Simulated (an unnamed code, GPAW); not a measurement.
## 1T-SbSeI bilayer, like faces together in an electric field

Wanted: the out-of-plane polarisability of 1T-SbSeI bilayer, like faces together.

Program: GPAW 26.7.0 and the unnamed code. Level of theory: unnamed-code plane waves; layer without images along its normal, relaxation of atoms and in-plane cell, with D3(BJ) dispersion, in the first sound run; inputs show where later runs differ. Results are calculated unless marked as measured.

Report form: the programs' logs are mostly left out.

## (1) The structure

The cell holds 6 atoms: 2 I, 2 Sb and 2 Se. Cell: a = 4.201 Å, b = 4.201 Å, c = 23.099 Å, α = 90.0°, β = 90.0°, γ = 120.0°. Regions: layer 1: 1T-SbSeI, 3 atoms (1 I, 1 Sb and 1 Se); layer 2: 1T-SbSeI, 3 atoms (1 I, 1 Sb and 1 Se). Vacuum lies along c.

## (2) Relaxing the atoms

The atoms are relaxed first, since the surface dipole, and with it the work function, follows the positions of the outer layers.

Input file input.yaml:

```yaml
crystal:
  lattice:
    - [4.20075, 0.0, 0.0]
    - [-2.100375, 3.6379562149, 0.0]
    - [0.0, 0.0, 23.0990307059]
  atoms:
    - { symbol: I, position: [0.6666666667, 0.3333333333, 0.303043019] }
    - { symbol: Sb, position: [0.0, 0.0, 0.3777110395] }
    - { symbol: Se, position: [0.3333333333, 0.6666666667, 0.4328976172] }
    - { symbol: I, position: [0.0, 0.0, 0.696956981] }
    - { symbol: Sb, position: [0.3333333333, 0.6666666667, 0.6222889605] }
    - { symbol: Se, position: [0.6666666667, 0.3333333333, 0.5671023828] }
  periodic: [true, true, false]
kpoints:
  mp_grid: { grid: [9, 9, 1] }
hamiltonian:
  xc: pbe
  dispersion: d3bj
scf:
  occupations: { method: fermi_dirac, width: 0.05 }
relax:
  f_tol: 0.01
  max_steps: 90
  cell: {}
```

The run is started by

```
> dft run input.yaml --threads 4 --pin off --max-ram 8192MiB --backend cpu --events-out ev --progress --plain --runs-dir out
```

The job ended after 59 s (4 threads of Intel Xeon Platinum 8488C (Sapphire Rapids), shared host; peak memory 1.4 GiB).

Relaxation path:

```csv
step,energy less that of the first step (eV),largest force component (eV/Å),volume (Å³)
1,0.0000,1.9326,641.82
2,-0.7538,0.4380,647.50
3,-0.8454,0.1633,623.52
4,-0.8697,0.0733,616.28
5,-0.8687,0.1477,614.52
6,-0.8708,0.0061,614.43
7,-0.8711,0.0031,612.99
8*,-0.8699,0.0032,612.99
```

Relaxation steps marked * repeat the geometry before them on a plane-wave basis chosen anew for their cell, so energy and pressure can jump there. Relaxation step 5 was tried and not accepted.

Forces are held to the 6 operations that the run works with; a distortion that breaks them can't arise in this run.

```csv
cell as run,before,after,change
a (Å),4.201,4.105,-2.3 %
b (Å),4.201,4.105,-2.3 %
```

The atoms that moved most (Å, along periodic axes as changes of fractional coordinates times the final cell, across vacuum about the mean position):

```csv
atom,dx,dy,dz,length
I1,0.000,0.000,-0.420,0.420
I4,0.000,0.000,0.419,0.419
Se3,0.000,0.000,0.186,0.186
Se6,0.000,0.000,-0.185,0.185
Sb5,0.000,0.000,0.031,0.031
Sb2,0.000,0.000,-0.030,0.030
```

Final coordinates:

```xyz
6
Lattice="4.1053 0.0000 0.0000 -2.0527 3.5553 0.0000 0.0000 0.0000 41.9981" Properties=species:S:1:pos:R:3
I     2.0527    1.1851    6.5796
Sb    0.0000    0.0000    8.6945
Se    0.0000    2.3702   10.1856
I     0.0000    0.0000   16.5176
Sb    0.0000    2.3702   14.4055
Se    2.0527    1.1851   12.9143
```

This step gave:

| Quantity | Value |
| --- | --- |
| free energy | -38936.6590 eV |
| gap by band count | 0.9298 eV |
| symmetry operations | 6 |

The relaxation lowered the energy of the cell by 0.870 eV.

## (3) Plane waves, PBE

With the geometry fixed, the planar mean of the potential gives the vacuum level on each side.

This step: GPAW, PAW setups; slab in vacuum (GPAW 26.7.0).

The cell differs from the one that the last finished run ended in (c 41.998 → 23.938 Å).

Input file run.py:

```python
import json
import numpy as np
from ase import Atoms
from gpaw import GPAW, PW

slab = Atoms(
    ['I', 'Sb', 'Se', 'I', 'Sb', 'Se'],
    positions=[
        [2.05266, 1.18510, 7.00000],
        [0.00000, -0.00000, 9.11495],
        [-0.00000, 2.37021, 10.60603],
        [0.00000, 0.00000, 16.93807],
        [-0.00000, 2.37021, 14.82588],
        [2.05266, 1.18510, 13.33468]],
    cell=[[4.10532, -0.0, 0.0], [-2.05266, 3.55531, 0.0], [0.0, 0.0, 23.9381]],
    pbc=[True, True, False])

slab.calc = GPAW(mode=PW(400), xc='PBE', kpts={'size': (9, 9, 1), 'gamma': True},
                 occupations={'name': 'fermi-dirac', 'width': 0.05}, nbands='140%',
                 convergence={'density': 1e-05}, maxiter=200,
                 poissonsolver={'dipolelayer': 'xy'},
                 symmetry={'tolerance': 1e-3}, txt='slab.txt')
result = {}
energy = slab.get_potential_energy()
fermi = slab.calc.get_fermi_level()
v = slab.calc.get_electrostatic_potential().mean((0, 1)) - fermi
n = slab.calc.get_pseudo_density().mean((0, 1))
L = slab.cell[2, 2]
z = np.arange(len(v)) * L / len(v)
low, high = slab.positions[:, 2].min(), slab.positions[:, 2].max()
below, above = np.interp([low - 4.8, high + 4.8], z, v)
slopes = [np.interp(x, z, np.gradient(v, z)) for x in (low - 4.8, high + 4.8)]
eps = np.array([[slab.calc.get_eigenvalues(k, s) for k in range(len(slab.calc.get_ibz_k_points()))]
                for s in range(slab.calc.get_number_of_spins())]) - fermi
top, bottom = eps[eps < 0].max(), eps[eps > 0].min()
dipole = slab.get_dipole_moment()[2]
print(f'energy {energy:.4f} eV, Fermi level {fermi:.4f} eV, dipole {dipole:.5f} e A')
print(f'potential 4.8 A off the faces, from the Fermi level: lower {below:.4f} eV, upper {above:.4f} eV')
print(f'slope of the potential there: lower {slopes[0]:.5f}, upper {slopes[1]:.5f} eV/A')
print(f'nearest levels on the mesh: {top:.4f} and {bottom:.4f} eV')
print('magnetic moment', round(slab.get_magnetic_moment(), 3))
result.update(energy=energy, fermi=fermi, dipole=dipole, below=below, above=above, slopes=slopes, edges=[top, bottom],
              z=z.tolist(), v=v.tolist(), n=n.tolist(), positions=slab.positions.tolist(),
              forces=slab.get_forces(apply_constraint=False).tolist(), moments=slab.get_magnetic_moments().tolist())
json.dump(result, open('result.json', 'w'))
```

The run is started by

```
> OMP_NUM_THREADS=1 OPENBLAS_NUM_THREADS=1 python run.py
```

This step gave:

```
dipole along the normal                    : 0.001178 e·Å
levels nearest the Fermi level on the mesh : -0.4513, 0.4680 eV from the Fermi level
upper work function                        : 4.680 eV
lower work function                        : 4.690 eV
upper ionisation energy                    : 5.132 eV
```

The electrostatic potential energy of an electron (without an applied field's), less the Fermi level, planar mean oscillates, so the rows of the table below give means over windows of 1.98 Å about each position, cut where the curve ends. Its maxima inside the range that stand out by 2 % of the span (Å: eV): 8.0: -0.768, 9.9: -5.34, 12.0: 3.46, 14.0: -5.33, 15.9: -0.793. Its minima: 7.1: -14.9, 9.1: -14.5, 10.6: -12.9, 13.4: -12.9, 14.9: -14.5, 16.9: -14.9.

The electrostatic potential energy of an electron (without an applied field's), less the Fermi level, planar mean by z; means over each step:

```csv
z (Å),"electrostatic potential energy of an electron (without an applied field's), less the Fermi level, planar mean (eV)"
0.99,4.69
2.97,4.69
4.95,4.30
6.93,-6.66
8.91,-7.66
10.89,-4.76
12.87,-3.93
14.85,-8.10
16.83,-6.90
18.81,4.02
20.79,4.68
22.77,4.68
```

The pseudo valence density, planar mean oscillates, so the rows of the table below give means over windows of 1 Å about each position, cut where the curve ends. Its maxima inside the range that stand out by 2 % of the span (Å: e/Å³): 6.4: 0.253, 7.5: 0.286, 9.2: 1.07, 10.9: 0.248, 13.0: 0.249, 14.7: 1.06, 16.5: 0.286, 17.5: 0.253. Its minima: 7.1: 0.133, 8.1: 0.195, 10.7: 0.163, 12.0: 0.0634, 13.3: 0.164, 15.8: 0.195, 16.9: 0.133.

The pseudo valence density, planar mean by z; means over each step:

z (Å), pseudo valence density, planar mean (e/Å³) and a bar:
```
        3       0.00 
        4       0.00 
        5       0.01 
        6       0.13 #####
        7       0.20 ########
        8       0.24 ##########
        9       0.74 ##############################
       10       0.35 ##############
       11       0.20 ########
       12       0.09 ####
       13       0.21 ########
       14       0.37 ###############
       15       0.72 #############################
       16       0.24 ##########
       17       0.20 ########
       18       0.12 #####
       19       0.01 
       20       0.00 
       21       0.00
```

Force by atom:

```csv
atom,x (eV/Å),y (eV/Å),z (eV/Å),size
I1,0.000,0.000,-0.108,0.108
Sb2,0.000,0.000,-0.050,0.050
Se3,0.000,0.000,-0.031,0.031
I4,0.000,0.000,0.109,0.109
Sb5,0.000,0.000,0.044,0.044
Se6,0.000,0.000,0.037,0.037
```

The layer is gapped, so the Fermi level lies somewhere inside the gap, set by smearing and numerics, and these work functions are no property of the material; the band edges below the vacuum level are. The potential is flat to 1.7e-4 eV/Å where it is read, so the vacuum is wide enough. The geometry is the other program's minimum (found with a dispersion term); here the largest force on a free atom is 0.11 eV/Å.

## (4) Field on

A uniform field along the normal polarises the slab; the atoms stay fixed, so this is the electronic response alone.

Edit run.py of step 3 so:

```diff
@@ -4,2 +4,3 @@
 from gpaw import GPAW, PW
+from gpaw.external import ConstantElectricField
 
@@ -21,2 +22,3 @@
                  poissonsolver={'dipolelayer': 'xy'},
+                 external=ConstantElectricField(-0.2, [0, 0, 1]),
                  symmetry={'tolerance': 1e-3}, txt='slab.txt')
```

This step gave:

```
dipole along the normal                                         : -0.1867 e·Å
levels nearest the Fermi level on the mesh                      : -0.4441, 0.4429 eV from the Fermi level
potential below the slab, the applied field's own ramp left out : 3.542 eV from the Fermi level
potential above the slab, the applied field's own ramp left out : 5.856 eV from the Fermi level
```

The electrostatic potential energy of an electron (without an applied field's), less the Fermi level, planar mean oscillates, so the rows of the table below give means over windows of 2.03 Å about each position, cut where the curve ends. Its maxima inside the range that stand out by 2 % of the span (Å: eV): 8.0: -1.48, 9.9: -5.68, 12.0: 3.47, 14.0: -4.97, 15.9: -0.0564, 23.4: 5.86. Its minima: 7.1: -15.8, 9.1: -15.0, 10.6: -13.1, 13.4: -12.7, 14.9: -14.0, 16.9: -14.0.

The electrostatic potential energy of an electron (without an applied field's), less the Fermi level, planar mean by z; means over each step:

z (Å), electrostatic potential energy of an electron (without an applied field's), less the Fermi level, planar mean (eV) and a bar from the least value:
```
     1.01        3.6 #########################
     3.04        3.5 #########################
     5.08        3.0 ########################
     7.11       -7.6 ##
     9.14       -8.6 
    11.17       -3.5 ###########
    13.20       -5.1 #######
    15.23       -6.6 ####
    17.26       -4.9 ########
    19.29        5.7 ##############################
    21.32        5.9 ##############################
    23.35        5.8 ##############################
```

Force by atom:

```csv
atom,x (eV/Å),y (eV/Å),z (eV/Å),size
I1,0.000,0.000,-0.077,0.077
Sb2,0.000,0.000,-0.093,0.093
Se3,0.000,0.000,-0.021,0.021
I4,0.000,0.000,0.143,0.143
Sb5,0.000,0.000,0.000,0.000
Se6,0.000,0.000,0.048,0.048
```

The dipole is now -0.187 e Å, against 0.0012 in the run without a field.

## (5) Field on

Edit run.py of step 4 so:

```diff
@@ -22,3 +22,3 @@
                  poissonsolver={'dipolelayer': 'xy'},
-                 external=ConstantElectricField(-0.2, [0, 0, 1]),
+                 external=ConstantElectricField(-0.1, [0, 0, 1]),
                  symmetry={'tolerance': 1e-3}, txt='slab.txt')
```

This step gave:

- dipole along the normal: -0.09300 e·Å
- levels nearest the Fermi level on the mesh: -0.4518, 0.4640 eV from the Fermi level
- potential below the slab, the applied field's own ramp left out: 4.111 eV from the Fermi level
- potential above the slab, the applied field's own ramp left out: 5.264 eV from the Fermi level

Table of electrostatic potential energy of an electron (without an applied field's), less the Fermi level, planar mean by z:

```csv
z (Å),"electrostatic potential energy of an electron (without an applied field's), less the Fermi level, planar mean (eV)"
0.0,4.69
0.5,4.11
1.0,4.11
1.5,4.11
2.0,4.11
2.5,4.11
3.0,4.11
3.5,4.11
4.0,4.10
4.5,4.08
5.0,3.98
5.5,3.50
6.0,1.43
6.5,-6.16
7.0,-15.3
7.5,-6.87
8.0,-1.17
8.5,-4.96
9.0,-14.1
9.5,-10.1
10.0,-5.75
10.5,-12.5
11.0,-5.40
11.5,1.94
12.0,3.44
12.5,1.58
13.0,-6.70
13.5,-11.5
14.0,-5.16
14.5,-10.7
15.0,-12.8
15.5,-3.37
16.0,-0.625
16.5,-7.42
17.0,-14.3
17.5,-3.76
18.0,2.94
18.5,4.73
19.0,5.14
19.5,5.24
20.0,5.26
20.5,5.26
21.0,5.26
21.5,5.26
22.0,5.26
22.5,5.26
23.0,5.26
23.5,5.26
```

Force by atom:

```csv
atom,x (eV/Å),y (eV/Å),z (eV/Å),size
I1,0.000,0.000,-0.092,0.092
Sb2,0.000,0.000,-0.070,0.070
Se3,0.000,0.000,-0.026,0.026
I4,0.000,0.000,0.126,0.126
Sb5,0.000,0.000,0.022,0.022
Se6,0.000,0.000,0.044,0.044
```

The dipole is now -0.0930 e Å, against 0.0012 in the run without a field.

## (6) Field on

Edit run.py of step 5 so:

```diff
@@ -22,3 +22,3 @@
                  poissonsolver={'dipolelayer': 'xy'},
-                 external=ConstantElectricField(-0.1, [0, 0, 1]),
+                 external=ConstantElectricField(-0.05, [0, 0, 1]),
                  symmetry={'tolerance': 1e-3}, txt='slab.txt')
```

The electrostatic potential energy of an electron (without an applied field's), less the Fermi level, planar mean by z:

```csv
z (Å),"electrostatic potential energy of an electron (without an applied field's), less the Fermi level, planar mean (eV)"
0.0,4.68
0.5,4.40
1.0,4.40
1.5,4.40
2.0,4.40
2.5,4.40
3.0,4.40
3.5,4.40
4.0,4.39
4.5,4.37
5.0,4.26
5.5,3.78
6.0,1.70
6.5,-5.91
7.0,-15.1
7.5,-6.66
8.0,-0.991
8.5,-4.80
9.0,-13.9
9.5,-9.98
10.0,-5.67
10.5,-12.4
11.0,-5.37
11.5,1.95
12.0,3.44
12.5,1.56
13.0,-6.74
13.5,-11.6
14.0,-5.25
14.5,-10.8
15.0,-12.9
15.5,-3.54
16.0,-0.812
16.5,-7.63
17.0,-14.5
17.5,-4.02
18.0,2.67
18.5,4.45
19.0,4.85
19.5,4.94
20.0,4.96
20.5,4.97
21.0,4.97
21.5,4.97
22.0,4.97
22.5,4.97
23.0,4.97
23.5,4.97
```

## (7) Field on

Edit run.py of step 6 so:

```diff
@@ -22,3 +22,3 @@
                  poissonsolver={'dipolelayer': 'xy'},
-                 external=ConstantElectricField(-0.05, [0, 0, 1]),
+                 external=ConstantElectricField(0.05, [0, 0, 1]),
                  symmetry={'tolerance': 1e-3}, txt='slab.txt')
```

## (8) In a field

Edit run.py of step 7 so:

```diff
@@ -22,3 +22,3 @@
                  poissonsolver={'dipolelayer': 'xy'},
-                 external=ConstantElectricField(0.05, [0, 0, 1]),
+                 external=ConstantElectricField(0.1, [0, 0, 1]),
                  symmetry={'tolerance': 1e-3}, txt='slab.txt')
```

The dipole is now 0.0945 e Å, against 0.0012 in the run without a field.

## (9) Field on

Edit run.py of step 8 so:

```diff
@@ -22,3 +22,3 @@
                  poissonsolver={'dipolelayer': 'xy'},
-                 external=ConstantElectricField(0.1, [0, 0, 1]),
+                 external=ConstantElectricField(0.2, [0, 0, 1]),
                  symmetry={'tolerance': 1e-3}, txt='slab.txt')
```

The dipole is now 0.188 e Å, against 0.0012 in the run without a field.

## (10) In a field

Edit run.py of step 9 so:

```diff
@@ -22,3 +22,3 @@
                  poissonsolver={'dipolelayer': 'xy'},
-                 external=ConstantElectricField(0.2, [0, 0, 1]),
+                 external=ConstantElectricField(0.3, [0, 0, 1]),
                  symmetry={'tolerance': 1e-3}, txt='slab.txt')
```

The dipole is now 0.282 e Å, against 0.0012 in the run without a field.

## (11) The series

The members are put on one axis.

This step: induced dipole against applied field (GPAW 26.7.0).

The dipole along the normal by field:

```csv
field (V/Å),dipole along the normal (e·Å)
-0.200,-0.187
-0.100,-0.0930
-0.050,-0.0461
0.000,0.00118
0.050,0.0477
0.100,0.0945
0.200,0.188
0.300,0.282
```

## (12) A changed run

One more run, with changed settings.

This step: GPAW, PAW setups; slab in vacuum (GPAW 26.7.0).

Edit run.py of step 10 so:

```diff
@@ -4,3 +4,2 @@
 from gpaw import GPAW, PW
-from gpaw.external import ConstantElectricField
 
@@ -19,6 +18,5 @@
 slab.calc = GPAW(mode=PW(400), xc='PBE', kpts={'size': (9, 9, 1), 'gamma': True},
-                 occupations={'name': 'fermi-dirac', 'width': 0.05}, nbands='140%',
-                 convergence={'density': 1e-05}, maxiter=200,
+                 occupations={'name': 'fermi-dirac', 'width': 0.05}, nbands='100%',
+                 convergence={'density': 1e-05}, maxiter=50,
                  poissonsolver={'dipolelayer': 'xy'},
-                 external=ConstantElectricField(0.3, [0, 0, 1]),
                  symmetry={'tolerance': 1e-3}, txt='slab.txt')
```

The run ended with an error.

The program's message: “ValueError: zero-size array to reduction operation minimum which has no identity”

The change that led to it: nbands = "100 % of the filled bands".

## (13) Results

```json
{"work function, upper and lower face (Fermi level placed in the gap by the smearing)": "4.680 and 4.690 eV", "ionisation energy from the upper face (highest filled level on the mesh)": "5.13 eV", "electron affinity from the upper face (lowest empty Kohn-Sham level on the mesh)": "4.21 eV", "dipole along the normal": "0.0012 e Å, near the numerical noise", "induced dipole per field": "0.937 e Å per V/Å", "out-of-plane polarisability per area, α/(ε0 A)": "11.6 Å"}
```

In words: The field induces 0.937 e Å per V/Å, a polarisable thickness α/(ε0 A) of 11.6 Å beside 9.94 Å between the outermost nuclei. A perfect conductor would give the distance between its two image planes; a dielectric of thickness t gives t(1 - 1/ε). The levels nearest the Fermi level on the mesh lie 0.919 eV apart, so the slab is gapped there: the smearing puts the Fermi level inside the gap, and from either face the ionisation energy is the work function plus 0.45 eV. Both are Kohn-Sham levels on the mesh, and semilocal gaps are too small, so the affinity tends to come out too large and the ionisation energy too small. The induced dipole is linear in the field over this range. The layers' spacing was relaxed with a D3(BJ) dispersion term, which the later single points do not need. With elements this heavy, spin-orbit coupling can move band edges by tenths of an eV. The small printed dipole stands for a step of -15 meV from the lower to the upper face, and the probes find -9.5 meV; values this small are near the numerical noise of both. The layer's cell and atoms come from the relaxation; spin-orbit coupling and temperature are left out.

[Logs are printed without paths, hosts, clocks, repeated set-up lines and the standing remarks that a program may print on its own settings, such as how far it seeks lower states.]

[Hosts, paths, dates, database ids (printed as entryN), source tags and the programs' standing remarks are cut or masked in the printed files.]
